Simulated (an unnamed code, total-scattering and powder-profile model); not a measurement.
**ZnGaGePb2: G(r) from the structure**

Space group I4mm (no. 107), a = 5.0699 Å, c = 10.5013 Å.

```
site  atom    x    y       z
  4b    Pb    0  1/2  0.3507
  2a    Ge  1/2  1/2  0.4871
  2a    Ga    0    0  0.2181
  2a    Zn  1/2  1/2  0.1150
```

The structure is made up (other elements in a known structure type) and was relaxed with DFT (r2SCAN) in that symmetry; it need not be stable.

G(r) = 4πr[ρ(r) − ρ₀] is calculated in real space: each pair gives a Gaussian of variance (Ui + Uj)(1 − δ₂/r² + Qbroad²r²) and weight bi bj/⟨b⟩², damped by exp(−(Qdamp r)²/2) and cut at Qmax. Settings: X-ray weights (bi = Z), Uiso Pb 0.0057, Ge 0.008, Ga 0.0085, Zn 0.0091 Å², Qmax 18 Å⁻¹, Qdamp 0.02 Å⁻¹, Qbroad 0.02 Å⁻¹, δ₂ 1 Å², r up to 15.0 Å.

Predict G(r) up to 15 Å.

| maximum (Å) | G (Å⁻²) | heaviest pairs near it |
| --- | --- | --- |
| 2.89 | 2.3 | Pb–Ge 2.911 Å, 2 per Pb on average; Pb–Ga 2.892 Å, 2 per Pb on average |
| 3.61 | 4.6 | Pb–Pb 3.585 Å, 4 per Pb on average; Pb–Zn 3.543 Å, 2 per Pb on average |

Weights bi bj/⟨b⟩² an atom pair: Pb–Pb 2.55, Pb–Ge 0.99, Pb–Ga 0.96, Pb–Zn 0.93, Ge–Ge 0.39, Ge–Ga 0.38, Ge–Zn 0.36, Ga–Ga 0.36, Ga–Zn 0.35, Zn–Zn 0.34.

Further pairs under 3.3 Å, not among the heaviest above: Ge–Ga 2.426 Å, 1 per Ge.

Maxima of clear prominence from the shortest distance on, r in Å (G in Å⁻²): 2.89 (2.3), 3.61 (4.6), 4.60 (0.5), 5.09 (1.6), 5.84 (1.0), 6.34 (5.0), 6.84 (0.1), 7.23 (3.2), 8.05 (2.6), 8.83 (0.8), 9.57 (6.4), 10.00 (-0.5), 10.70 (1.4), 11.29 (2.4), 12.01 (0.0), 12.48 (1.1), 13.17 (4.3), 13.94 (2.1).

Run time: 2.7 min on 4 threads of Arm Neoverse V1, shared host (unnamed code, cell relaxation, r2SCAN, ZnGaGePb2, 5 atoms, k-mesh 8×8×8, cutoff 500 eV).

[Logs are printed without paths, hosts, clocks, repeated set-up lines and the standing remarks that a program may print on its own settings, such as how far it seeks lower states.]

[A formula made up here can match a known compound.]
